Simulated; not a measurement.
# One crystal, many levels of theory: WSTe/WSTe (multilayer of trigonal-prismatic sheets), part 2 of 2

What gap does each level of theory give for WSTe/WSTe (multilayer of trigonal-prismatic sheets), and in what time?

Density functionals, hybrids and G0W0, plane waves, PAW. Known limits of the many-body steps: finite bands, screening cutoff and k mesh; no spin-orbit coupling in G0W0; band order with spin-orbit coupling not checked; screening cutoff under 40 eV in some runs.

So far. Step 4 (HSE06 on the 6×6×1 mesh): Over mesh and listed points the gap is 0.401 eV, from k = Γ to k = (0.200, 0.200, 0.000). The least direct gap found is 0.827 eV, at k = (0.333, 0.333, 0.000). On the 6×6×1 mesh alone the same run gives 0.452 eV, so that mesh misses an edge of HSE06: 0.452 − 0.401 = +0.051 eV. HSE06 against PBE: 0.401 − 0.131 = +0.270 eV. The runs also differ in occupations, so how much of this comes from the functional alone is not known.

In doubt: masses and optical values from hybrid runs of this build are listed as unsure (step 6), which bears on the screening that GW takes from such a start.

## Step 6: G0W0@HSE06, 6×6×1 mesh, 227 empty bands, screening to 39 eV, PAW set soft_1 files

This step: G0W0 on HSE06, plane waves, PAW; PAW set soft_1.

Contents of input.yaml:

```yaml
crystal:
  lattice:
    - [3.325074579, 0.0, 0.0]
    - [-1.6625372895, 2.8795990548, 0.0]
    - [0.0, 0.0, 43.0]
  atoms:
    - { symbol: W, position: [0.3333333333, 0.6666666667, 0.429670881] }
    - { symbol: S, position: [0.6666666667, 0.3333333333, 0.4642884591] }
    - { symbol: Te, position: [0.6666666667, 0.3333333333, 0.3850485606] }
    - { symbol: W, position: [0.6666666667, 0.3333333333, 0.5803298186] }
    - { symbol: S, position: [0.3333333333, 0.6666666667, 0.6149514394] }
    - { symbol: Te, position: [0.3333333333, 0.6666666667, 0.535655175] }
  periodic: [true, true, false]
kpoints:
  mp_grid: { grid: [6, 6, 1] }
hamiltonian:
  xc: hse06
  pseudopotentials: { kind: paw, paw: { folder: soft_1 } }
scf:
  occupations: { method: fixed }
gw:
  n_empty_bands: 227
  ecut_chi: 39
  qp_bands: [v2, c2]
  qp_kpoints: band_edges
  screening: { model: contour_deformation }
```

The run is started by

```bash
$ dft run input.yaml --threads 4 --pin off --max-ram 17510MiB --backend cpu --events-out ev --progress --plain --runs-dir out
```

Numbers of over 12 decimals in the logs are rounded to 6 here.

What it wrote:

```text
[...]
Crystal: 6 atoms, lattice volume = 411.720 Å³
Basis set: ecut = 420 eV, 8171 PW (Γ)
Bands: 44, of which v1, the nominal top of the filled ones, is band 36 counted from 1 (35 counted from 0)
Symmetry: 6 space group operations
[...]
k-points: 7 of 36 (time reversal used)
[...]
SCF iter  13: F=—  HF=-36538.215005 eV  |F-HF|=—  |Δ(HF+E_count)|=   1.07e-5  Δρ=1.27e-4  dr2=7.18e-5  ethr=8.22e-8  ⟨swp⟩=4.3  Hψ=1646  notcnv=0
[...]
1    37     -3.4098   -12.4890    -3.1255   -16.2270  0.7767    -2.7884    -2.7972  root
     1    38     -2.7717   -13.7234    -3.3258   -17.6967  0.7603    -2.1138    -2.1243  root
[...]
6    35     -6.3533   -17.6861     0.7889   -17.2982  0.7682    -5.9545    -5.9522  root
     6    36     -5.0097   -17.5310     0.7535   -17.1917  0.7684    -4.5978    -4.5955  root
     6    37     -4.1831   -15.1096    -3.1935   -18.9978  0.7636    -3.4789    -3.4885  root
     6    38     -3.1286   -12.7259    -3.3740   -16.6534  0.7708    -2.5686    -2.5751  root
[key lines of the parts left out:]
Free energy (F): -36549.922854 eV
Fermi energy:    -4.688853 eV
```

Wall time 7.5 min (4 threads of Arm Neoverse V2, shared host); peak memory 12 GiB.

Numbers from this step:

```
bands summed                                    : 263
plane waves in the screening matrix             : 241
G0W0 gap over the corrected points              : 0.6528 eV
k of the valence top                            : 0, 0, 0
k of the conduction bottom                      : 0.1667, 0.1667, 0
starting gap on the mesh                        : 0.4513 eV
Z at the valence top                            : 0.7650
Z at the conduction bottom                      : 0.7769
least direct G0W0 gap over the corrected points : 1.107 eV
```

Over all 7 irreducible mesh points the G0W0 gap is 0.653 eV, from k = Γ to k = (0.167, 0.167, 0.000). The HSE06 gap of this run on the mesh is 0.451 eV. The two states that bound the G0W0 gap lie that far apart at the start, so the correction of the gap is 0.653 − 0.451 = +0.202 eV. G0W0@HSE06 against G0W0@PBE with 525 bands: 0.653 − 0.620 = +0.033 eV. The runs also differ in empty bands (489 and 227) and screening cutoff (eV) (65.0 and 39), so how much of this comes from the start alone is not known. The program's warnings for this run: metallic iterate.

## Step 7: All levels together

Each gap is the least one over the points named; times are wall times on shared hosts, not benchmarks. A G0W0 time includes the run's own self-consistent start. Runs with listed points see these and the mesh alone, so an edge that moves elsewhere is missed. Rows marked * are further runs, not shown as steps, whose inputs differ from the G0W0 step on the same start in the columns given; solver thresholds can differ too.

```csv
level,mesh,"files, cutoff","bands summed, screening",points,gap (eV),valence top,conduction bottom,least direct gap (eV),time
PBE,6×6×1,"soft_1 PAW, 420 eV",-,mesh and path,0.131,Γ,"(0.200, 0.200, 0.000)",0.556,11 s
PBE+SOC,6×6×1,"soft_1 PAW, 420 eV",-,mesh and listed points,0.054,Γ,"(0.200, 0.200, 0.000)",0.362,44 s
HSE06,6×6×1,"soft_1 PAW, 420 eV",-,mesh and listed points,0.401,Γ,"(0.200, 0.200, 0.000)",0.827,2.6 min
G0W0@PBE*,6×6×1,"soft_1 PAW, 420 eV","237, 36 eV",all 7 irreducible mesh points,0.617,Γ,"(0.167, 0.167, 0.000)",1.094,1.8 min
G0W0@PBE,6×6×1,"soft_1 PAW, 420 eV","525, 65 eV",all 7 irreducible mesh points,0.620,Γ,"(0.167, 0.167, 0.000)",1.073,9 min
G0W0@HSE06,6×6×1,"soft_1 PAW, 420 eV","263, 39 eV",all 7 irreducible mesh points,0.653,Γ,"(0.167, 0.167, 0.000)",1.107,7.5 min
```

## Step 8: Summary of results

```json
{
 "PBE, over mesh and path": "0.131 eV",
 "PBE+SOC, over mesh and listed points": "0.054 eV",
 "HSE06, over mesh and listed points": "0.401 eV",
 "G0W0@PBE (525 bands, 6×6×1), over all 7 irreducible mesh points": "0.620 eV",
 "G0W0@HSE06, over all 7 irreducible mesh points": "0.653 eV",
 "known limits": "finite bands, screening cutoff and k mesh; no spin-orbit coupling in G0W0; band order with spin-orbit coupling not checked; screening cutoff under 40 eV in some runs"
}
```

**Reading.** The rows run from 0.054 eV (PBE+SOC) to 0.653 eV (G0W0@HSE06). They differ in bands and screening cutoff of G0W0 and the points over which the gap was sought as well as in level, so only pairs that share these are like for like. PBE+SOC against PBE: 0.054 − 0.131 = −0.077 eV, with the same mesh, set of files (read in its fully relativistic form for the spin-orbit run) and cutoff, and both edges at the same k points. The spin-orbit run sees mesh and listed points alone, so its gap is an upper bound: the coupling can move an edge off these points, the more so as this crystal has no centre of inversion, and the change over the zone, its sign included where it is small, is not known. The order of the bands was not checked, so with a gap cut this far they may have crossed. G0W0@PBE (525 bands, 6×6×1) moves the gap of its own start on the mesh by 0.620 − 0.154 = +0.466 eV, between the same two levels. Over mesh and path, PBE puts the conduction bottom at k = (0.200, 0.200, 0.000), where no G0W0 correction was computed. The G0W0 gap over the whole zone is therefore not known from this run; at its settings it can only be equal to or under the 0.620 eV found, and no correction is carried over from another point. For the start itself the gap is 0.131 eV over mesh and path and 0.154 eV on the mesh of the G0W0 run, in runs that differ in occupations. G0W0@HSE06 moves the gap of its own start on the mesh by 0.653 − 0.451 = +0.202 eV, between the same two levels. Over mesh and listed points, HSE06 puts the conduction bottom at k = (0.200, 0.200, 0.000), where no G0W0 correction was computed. The G0W0 gap over the whole zone is therefore not known from this run; at its settings it can only be equal to or under the 0.653 eV found, and no correction is carried over from another point. For the start itself the gap is 0.401 eV over mesh and listed points and 0.451 eV on the mesh of the G0W0 run. What spin-orbit coupling does to the G0W0 levels was not computed, so no sum with the G0W0 gap is formed. For G0W0@PBE: from 237 bands and 36 eV to 525 bands and 65 eV the gap moves by 0.620 − 0.617 = +0.003 eV; bands and screening cutoff rise together, so their parts are not told apart. Two runs can't test a law of convergence, so the limit is not known. The other G0W0 rows are shown at one basis each (263 bands), so their distance from the limit is not known here. For G0W0@PBE (525 bands, 6×6×1): the program's warnings for this run: metallic iterate. For G0W0@HSE06: the program's warnings for this run: metallic iterate. For the further run with 237 bands on the 6×6×1 mesh, the program warns: metallic iterate. The G0W0 runs are scalar-relativistic. With heavy atoms and a narrow start gap, spin-orbit coupling can change the order of the bands at the edges; the order was not checked, and the scalar-relativistic G0W0 gap may be a model value. No pair of G0W0 runs that differ in the mesh alone is shown (6×6×1 is a supercell whose nearest images lie 20 Å apart), so the error from the mesh is not known here. G0W0 is shown with one set of atomic data (soft_1 PAW), so the error from the files is not known here. A screening cutoff under 40 eV is crude: G0W0@HSE06 with 263 bands at 39 eV and G0W0@PBE with 237 bands at 36 eV.

[Paths, hosts, dates, memory and timing lines, banners, echoed tables and standing remarks are left out of the program output.]

[Logs are printed without paths, hosts, clocks, repeated set-up lines and the standing remarks that a program may print on its own settings, such as how far it seeks lower states.]

[Runs of the session that timed out or met a known fault of the program may be left out.]

[Cells called generated may have been cut or substituted from an entry of the Crystallography Open Database or the Materials Project.]

[Hosts, paths, dates, database ids (printed as entryN), source tags and the programs' standing remarks are cut or masked in the printed files.]
